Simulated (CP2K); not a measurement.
**NEXAFS of tetrahydrothiophene from linear-response TDDFT**

Where do the core excitations of tetrahydrothiophene lie (S L₂,₃ edge), and which settings decide that?

Program: CP2K 2026.2. Level of theory: linear-response TDDFT with core-valence separation, all-electron GAPW. Results are calculated unless marked as measured.

### 1. Starting point

Bond lengths: C1–C2 1.521 Å, C2–C3 1.519 Å, C3–S4 1.814 Å, C1–C5 1.519 Å, S4–C5 1.814 Å, C1–H6 1.095 Å, C1–H7 1.097 Å, C2–H8 1.095 Å, C2–H9 1.097 Å, C3–H10 1.094 Å, C3–H11 1.093 Å, C5–H12 1.094 Å, C5–H13 1.093 Å. Angles: C1–C2–C3 106.5°, C1–C2–H8 111.5°, C1–C2–H9 110.2°, C3–C2–H8 111.1°, C3–C2–H9 110.4°, H8–C2–H9 107.3°, C2–C1–C5 106.5°, C2–C1–H6 111.5°, C2–C1–H7 110.2°, C5–C1–H6 111.1°, C5–C1–H7 110.4°, H6–C1–H7 107.3°, C2–C3–S4 105.0°, C2–C3–H10 111.1°.

### 2. Geometry

The start structure is a rough guess, built from the bonding pattern.

run.inp reads:

```
&GLOBAL
  PROJECT mol
  RUN_TYPE GEO_OPT
  PRINT_LEVEL LOW
  PREFERRED_DIAG_LIBRARY SCALAPACK
&END GLOBAL
&MOTION
  &GEO_OPT
    OPTIMIZER BFGS
    MAX_ITER 60
    MAX_FORCE 6.0E-4
    MAX_DR 6.0E-3
    RMS_DR 3.0E-3
  &END GEO_OPT
&END MOTION
&FORCE_EVAL
  &DFT
    BASIS_SET_FILE_NAME BASIS_MOLOPT_UZH
    POTENTIAL_FILE_NAME POTENTIAL_UZH
    CHARGE 0
    &MGRID
      CUTOFF 320
      REL_CUTOFF 40
    &END MGRID
    &SCF
      EPS_SCF 1.0E-6
      MAX_SCF 60
    &END SCF
    &XC
      &XC_FUNCTIONAL PBE
      &END XC_FUNCTIONAL
    &END XC
  &END DFT
  &SUBSYS
    &CELL
      ABC 12 12 12
      PERIODIC XYZ
    &END CELL
    &TOPOLOGY
      &CENTER_COORDINATES
      &END CENTER_COORDINATES
    &END TOPOLOGY
    &COORD
      C     0.551100   -0.834900   -0.250000
      C    -0.856000   -0.524100    0.236400
      C    -1.158100    0.899600   -0.199100
      S     0.403300    1.797900    0.018000
      C     1.430600    0.314800    0.211300
      H     0.910600   -1.789400    0.147700
      H     0.565000   -0.911500   -1.344700
      H    -1.587000   -1.225900   -0.178000
      H    -0.906000   -0.608300    1.329500
      H    -1.441200    0.936100   -1.255600
      H    -1.958000    1.348700    0.395700
      H     1.697600    0.206700    1.267100
      H     2.348100    0.390500   -0.378200
    &END COORD
    &KIND C
      BASIS_SET TZV2P-MOLOPT-PBE-GTH-q4
      POTENTIAL GTH-PBE-q4
    &END KIND
    &KIND S
      BASIS_SET TZV2P-MOLOPT-PBE-GTH-q6
      POTENTIAL GTH-PBE-q6
    &END KIND
    &KIND H
      BASIS_SET TZV2P-MOLOPT-PBE-GTH-q1
      POTENTIAL GTH-PBE-q1
    &END KIND
  &END SUBSYS
&END FORCE_EVAL
```

Started as:

```
OMP_NUM_THREADS=2 cp2k.psmp -i run.inp -o run.out
```

Numbers of over 12 decimals in the logs are rounded to 6 here.

The log of the run:

```text
 [... set-up and first SCF ...]
    14 DIIS/Diag.  0.17E-06    0.9     0.00000032       -37.7210937260 -1.68E-12
  *** SCF run converged in    14 steps ***
  Electronic density on regular grids:        -29.9999999999        0.0000000001
  Core density on regular grids:               29.9999999975       -0.0000000025
  Total charge density on r-space grids:       -0.0000000024
  Total charge density g-space grids:          -0.0000000024
  Overlap energy of the core charge distribution:               2.28806e-06
[...]
Total charge density on r-space grids:       -0.0000000025
  Total charge density g-space grids:          -0.0000000025
  Overlap energy of the core charge distribution:               2.04916e-06
  Self energy of the core charge distribution:                -88.750227
  Core Hamiltonian energy:                                     26.097120
  Hartree energy:                                              37.051743
  Exchange-correlation energy:                                -12.121081
  Total energy:                                               -37.722442
 ENERGY| Total FORCE_EVAL ( QS ) energy [hartree]            -37.722442
```

Elapsed: 74 s, on 2 threads of Arm Neoverse V2, shared host; peak memory 0.99 GiB.

The optimisation converged. Bond lengths (Å): C1–C2 1.532, C1–C5 1.531, C2–C3 1.532, C3–S4 1.841, S4–C5 1.841, C–H 1.097 to 1.100.

### 3. S L₂,₃ edge, PBEh(45%), aug-cc-pVDZ

One atom of each bonding pattern is excited: S4 (bonded to 2 C).

run.inp reads:

```
&GLOBAL
  PROJECT mol
  RUN_TYPE ENERGY
  PRINT_LEVEL LOW
  PREFERRED_DIAG_LIBRARY SCALAPACK
&END GLOBAL
&FORCE_EVAL
  &DFT
    BASIS_SET_FILE_NAME EMSL_BASIS_SETS
    POTENTIAL_FILE_NAME POTENTIAL
    AUTO_BASIS RI_XAS MEDIUM
    CHARGE 0
    &MGRID
      CUTOFF 300
      REL_CUTOFF 50
      NGRIDS 5
    &END MGRID
    &QS
      METHOD GAPW
    &END QS
    &POISSON
      PERIODIC NONE
      PSOLVER WAVELET
    &END POISSON
    &SCF
      SCF_GUESS ATOMIC
      EPS_SCF 1.0E-07
      MAX_SCF 60
    &END SCF
    &RELATIVISTIC
      METHOD ZORA
      ZORA_TYPE MP
      TRANSFORMATION ATOM
    &END RELATIVISTIC
    &XC
      &XC_FUNCTIONAL
        &HYB_GGA_XC_PBEH
          _BETA 0.45
        &END HYB_GGA_XC_PBEH
      &END XC_FUNCTIONAL
      &HF
        FRACTION 0.45
        &MEMORY
          MAX_MEMORY 6000
        &END MEMORY
      &END HF
    &END XC
    &XAS_TDP
      &DONOR_STATES
        DEFINE_EXCITED BY_INDEX
        ATOM_LIST 4
        STATE_TYPES 2p
        N_SEARCH 9
        LOCALIZE
      &END DONOR_STATES
      TAMM_DANCOFF T
      N_EXCITED 16
      EXCITATIONS RCS_SINGLET
      EXCITATIONS RCS_TRIPLET
      SOC
      GRID S 150 200
      &KERNEL
        RI_REGION 3
        &XC_FUNCTIONAL
          &HYB_GGA_XC_PBEH
            _BETA 0.45
          &END HYB_GGA_XC_PBEH
        &END XC_FUNCTIONAL
        &EXACT_EXCHANGE
          FRACTION 0.45
        &END EXACT_EXCHANGE
      &END KERNEL
    &END XAS_TDP
    &LOCALIZE
    &END LOCALIZE
  &END DFT
  &SUBSYS
    &CELL
      ABC 13 13 13
      PERIODIC NONE
    &END CELL
    &TOPOLOGY
      &CENTER_COORDINATES
      &END CENTER_COORDINATES
    &END TOPOLOGY
    &COORD
      C     0.554681   -0.854091   -0.245245
      C    -0.866953   -0.540535    0.231250
      C    -1.160856    0.897967   -0.205952
      S     0.410240    1.831252    0.018336
      C     1.431716    0.312820    0.217718
      H     0.925171   -1.811363    0.149647
      H     0.570918   -0.918444   -1.343627
      H    -1.608836   -1.240654   -0.179769
      H    -0.913519   -0.612167    1.328371
      H    -1.458883    0.940474   -1.262673
      H    -1.945033    1.372726    0.396006
      H     1.714871    0.203544    1.273855
      H     2.346483    0.418470   -0.377916
    &END COORD
    &KIND C
      BASIS_SET aug-cc-pVDZ
      POTENTIAL ALL
    &END KIND
    &KIND S
      BASIS_SET aug-cc-pVDZ
      POTENTIAL ALL
    &END KIND
    &KIND H
      BASIS_SET aug-cc-pVDZ
      POTENTIAL ALL
    &END KIND
  &END SUBSYS
&END FORCE_EVAL
```

The log of the run:

```text
[banner, memory and clock lines left out]
 [... set-up lines ...]
 [... banner ...]
 TOTAL NUMBERS AND MAXIMUM NUMBERS
  Total number of            - Atomic kinds:                                   3
                             - Atoms:                                         13
                             - Shell sets:                                    80
                             - Shells:                                        87
                             - Primitive Cartesian functions:                148
                             - Cartesian basis functions:                    201
                             - Spherical basis functions:                    191
  Maximum angular momentum of the orbital basis functions:                     2
 SCF PARAMETERS         Density guess:                                    ATOMIC
                        max_scf:                                              60
                        max_scf_history:                                       0
                        max_diis:                                              4
                        eps_scf:                                        1.00E-07
                        eps_scf_history:                                0.00E+00
                        eps_diis:                                       1.00E-01
                        eps_eigval:                                     1.00E-05
                        level_shift [a.u.]:                             0.000000
                        Mixing method:                           DIRECT_P_MIXING
                        No outer SCF
 Extrapolation method: initial_guess
 Number of electrons:                                                         48
 Number of occupied orbitals:                                                 24
 Number of molecular orbitals:                                                24
 Number of orbital functions:                                                191
 Number of independent orbital functions:                                    191
 SCF WAVEFUNCTION OPTIMIZATION
  Step     Update method      Time    Convergence         Total energy    Change
     1 P_Mix/Diag. 0.40E+00   14.7     0.65731041      -558.2021567464 -5.58E+02
     2 P_Mix/Diag. 0.40E+00    2.8     0.41004478      -557.4346840978  7.67E-01
     3 P_Mix/Diag. 0.40E+00    2.8     0.26621614      -557.1035073188  3.31E-01
     4 P_Mix/Diag. 0.40E+00    2.8     0.16941073      -556.9535501575  1.50E-01
     5 P_Mix/Diag. 0.40E+00    2.8     0.10575329      -556.8816211377  7.19E-02
     6 P_Mix/Diag. 0.40E+00    2.8     0.06494149      -556.8451420901  3.65E-02
     7 DIIS/Diag.  0.25E-02    2.7     0.03825923      -556.8257329070  1.94E-02
     8 DIIS/Diag.  0.19E-03    2.7     0.00006181      -556.8003207573  2.54E-02
     9 DIIS/Diag.  0.17E-03    2.7     0.00091109      -556.8003207188  3.86E-08
    10 DIIS/Diag.  0.17E-03    2.8     0.00039844      -556.8003210093 -2.91E-07
    11 DIIS/Diag.  0.44E-04    2.7     0.00003448      -556.8003210545 -4.52E-08
    12 DIIS/Diag.  0.11E-04    2.8     0.00001089      -556.8003210574 -2.89E-09
    13 DIIS/Diag.  0.50E-05    2.7     0.00000190      -556.8003210575 -1.47E-10
    14 DIIS/Diag.  0.14E-05    2.8     0.00000094      -556.8003210576 -2.97E-11
    15 DIIS/Diag.  0.40E-06    2.8     0.00000023      -556.8003210576 -2.39E-12
    16 DIIS/Diag.  0.13E-06    2.8     0.00000016      -556.8003210576 -3.41E-13
    17 DIIS/Diag.  0.75E-07    2.8     0.00000005      -556.8003210576  2.27E-13
  *** SCF run converged in    17 steps ***
  Electronic density on regular grids:        -33.5665103674       14.4334896326
  Core density on regular grids:               48.0000000000       -0.0000000000
  Hard and soft densities (Lebedev):         -194.7187037201     -180.2852140206
  Total Rho_soft + Rho1_hard - Rho1_soft      -48.0000000669
  Total charge density (r-space):              -0.0000000669
  Total Rho_soft + Rho0_soft (g-space):         0.0000000456
  Overlap energy of the core charge distribution:               5.74878e-06
  Self energy of the core charge distribution:               -299.678270
  Core Hamiltonian energy:                                   -255.329234
  Hartree energy:                                              97.676047
  Exchange-correlation energy:                                 -9.010729
  Hartree-Fock Exchange energy:                               -21.881477
  GAPW| Exc from hard and soft atomic rho1:                   -19.248707
  GAPW| local Eh = 1 center integrals:                        -49.327956
  Total energy:                                              -556.800321
  !===========================================================================!
  !                              XAS TDP                                      !
  !    Starting TDDFPT driven X-rays absorption spectroscopy calculations     !
  !===========================================================================!
  # Create and initialize the XAS_TDP environment
 LOCALIZE| The spread relative to a set of orbitals is computed
 LOCALIZE| Orbitals to be localized: Those with index between          1 and        9
 LOCALIZE| Spread defined by the Berry phase operator
 LOCALIZE| Optimal unitary transformation generated by Jacobi algorithm
  XAS_TDP| Reference calculation: Restricted Closed-Shell Kohn-Sham
  XAS_TDP| Tamm-Dancoff Approximation (TDA): On
  XAS_TDP| Transition Dipole Representation: VELOCITY
  XAS_TDP| EPS_PGF_XAS: 1.0E-05 (= EPS_PGF_ORB)
  XAS_TDP| EPS_FILTER: 1.0E-10
  XAS_TDP| Radial Grid(s) Info: Kind,  na,  nr
                                   S, 150, 200
  XAS_TDP| RI Region's Radius:  3.00 Ang
  XAS_TDP| XC Kernel Functional(s) used for the kernel:
 [... set-up lines ...]
  XAS_TDP| Exact Exchange Kernel: Yes
  EXACT_EXCHANGE| Scale: 0.450
  EXACT_EXCHANGE| Potential : Coulomb
  EXACT_EXCHANGE| EPS_SCREENING: 1.0E-08
  XAS_TDP| Overlap matrix occupation:  1.00
  # Localizing core orbitals for better identification
    Spread Functional     sum_in -w_i ln(|z_in|^2)    sum_in w_i(1-|z_in|^2)
                          sum_in w_i(1-|z_in|^2)/n
    Initial Spread (Berry) :                 6.5478237791        6.3125205981
                                             0.7013911776
    Localization by iterative Jacobi rotation
    Localization  for spin   1 converged in   2596 iterations
    Spread Functional     sum_in -w_i ln(|z_in|^2)    sum_in w_i(1-|z_in|^2)
                          sum_in w_i(1-|z_in|^2)/n
    Total Spread (Berry) :                   1.2008798590        1.1987263970
                                             0.1331918219
  # Diagonalize localized MOs wrt the KS matrix in the subspace of each excited
    atom for better donor state identification.
  # Assign the relevant subset of the    9  lowest energy MOs to excited atoms
                    Associated    Associated        Distance to   MO spread (Ang^2)
  Spin  MO index    atom index     atom kind    MO center (Ang)   -w_i ln(|z_ij|^2)
     1         1             4             S          1.198E-06           3.554E-03
     1         6             4             S          2.232E-03           7.627E-02
     1         7             4             S          7.246E-05           6.825E-02
     1         8             4             S          2.038E-03           6.819E-02
     1         9             4             S          4.554E-05           6.805E-02
  # Integrating the xc kernel on the atomic grids ...
      Excited atom, natoms in RI_REGION:
                 4                    9
  # Computing the RI 3-center Coulomb integrals ...
  # Computing the RI 3-center Exchange integrals for batch    1(/   1) of 1 atoms of kind: S
  # Start of calculations for donor state of type 2p for atom   4 of kind S
    The following localized MO(s) have been associated with the donor state(s)
    based on the overlap with the components of a minimal STO basis:
                                             Spin   MO index     overlap(sum)
                                                1          7          1.33333
                                                1          8          1.20053
                                                1          9          1.16422
    The next best overlap for spin 1 is 0.00224 for MO with index    1
    Mulliken population analysis retricted to the associated MO(s) yields:
                                                  Spin  MO index     charge
                                                     1         7      1.000
                                                     1         8      1.001
                                                     1         9      1.000
    Calculations done:
    First singlet XAS excitation energy (eV):                163.665071
    First triplet XAS excitation energy (eV):                163.497549
    First SOC XAS excitation energy (eV):                    163.129480
  !===========================================================================!
  !     End of TDDFPT driven X-rays absorption spectroscopy calculations      !
  !===========================================================================!
 ENERGY| Total FORCE_EVAL ( QS ) energy [hartree]           -556.800321
```

It took 66 s on 2 threads; peak memory 2 GiB.

191 basis functions. The leading line of an atom is its first one with 35 % of the strongest within 2.5 eV of its lowest line over the strength cut. The first lines with a strength over 0.0003, states within 0.01 eV together:

```
              atom  energy (eV)  states  strength, one atom
S4 (bonded to 2 C)       163.31       1              0.0015
                         163.58       1              0.0014
                         164.38       1              0.0011
                         164.52       1              0.0010
                         164.58       1              0.0026
                         164.66       1              0.0025
                         164.70       1              0.0050
```

Broadened with Gaussians of full width 0.5 eV, alike atoms added (oscillator strength per eV; rows of zeros left out):

```
E (eV)    sum
163.00  0.001
163.25  0.003
163.50  0.004
163.75  0.002
164.00  0.001
164.25  0.006
164.50  0.018
164.75  0.020
165.00  0.009
165.25  0.006
165.50  0.007
165.75  0.012
166.00  0.010
166.25  0.005
166.50  0.004
166.75  0.003
167.00  0.002
167.25  0.002
167.50  0.002
167.75  0.005
168.00  0.007
168.25  0.005
168.50  0.002
168.75  0.002
169.00  0.004
169.25  0.003
```

### 4. GW2X correction, S L₂,₃ edge

Changed: GW2X switched on. The orbitals of the earlier run with this functional and basis are copied in, so most of the SCF is skipped.

Edit run.inp of step 3 so:

```diff
@@ -25,3 +25,3 @@
     &SCF
-      SCF_GUESS ATOMIC
+      SCF_GUESS RESTART
       EPS_SCF 1.0E-07
@@ -72,2 +72,4 @@
       &END KERNEL
+      &GW2X
+      &END GW2X
     &END XAS_TDP
```

The log of the run:

```text
 [... SCF ...]
 Total energy:                                              -556.800321
 [...]
  # Start of calculations for donor state of type 2p for atom   4 of kind S
    The following localized MO(s) have been associated with the donor state(s)
    based on the overlap with the components of a minimal STO basis:
                                             Spin   MO index     overlap(sum)
                                                1          7          1.33333
                                                1          8          1.20053
                                                1          9          1.16422
    The next best overlap for spin 1 is 0.00224 for MO with index    1
    Mulliken population analysis retricted to the associated MO(s) yields:
                                                  Spin  MO index     charge
                                                     1         7      1.000
                                                     1         8      1.001
                                                     1         9      1.000
    - GW2X correction for donor MO with spin  1 and MO index    7:
                             iteration                convergence (eV)
                                     1                        9.144369
                                     2                        0.934684
                                     3                        0.004734
      Final GW2X shift for this donor MO (eV):   3.119224
    - GW2X correction for donor MO with spin  1 and MO index    8:
                             iteration                convergence (eV)
                                     1                        9.169116
[...]
Final GW2X shift for this donor MO (eV):   3.147870
    - GW2X correction for donor MO with spin  1 and MO index    9:
                             iteration                convergence (eV)
[...]
2                        0.956116
                                     3                        0.004965
      Final GW2X shift for this donor MO (eV):   3.197597
    Calculations done:
    First singlet XAS excitation energy (eV):                166.862668
    First triplet XAS excitation energy (eV):                166.616921
    First SOC XAS excitation energy (eV):                    166.275412
    Ionization potentials for XPS (GW2X + SOC):              171.046733
                                                             169.982239
                                                             169.891338
  !===========================================================================!
  !     End of TDDFPT driven X-rays absorption spectroscopy calculations      !
  !===========================================================================!
 ENERGY| Total FORCE_EVAL ( QS ) energy [hartree]           -555.284913
```

The job ended after 25 s (2 threads; peak memory 2.1 GiB).

The closing ENERGY line (-555.285 Ha) differs from the SCF total energy (-556.800 Ha); it is printed after the GW2X step and isn't used here.

The lowest line over the strength cut lies at 166.47 eV, against 163.31 eV (PBEh(45%), aug-cc-pVDZ).

Core ionisation energies at this level: S4 169.89/169.98/171.05 eV; the 2p½ level lies 1.11 eV above the 2p3/2 pair.

(Continued in part 2 of 2.)

[Banner, clock and machine lines of the logs are left out without a mark of their own.]

[Logs are printed without paths, hosts, clocks, repeated set-up lines and the standing remarks that a program may print on its own settings, such as how far it seeks lower states.]

[Hosts, paths, dates, database ids (printed as entryN), source tags and the programs' standing remarks are cut or masked in the printed files.]
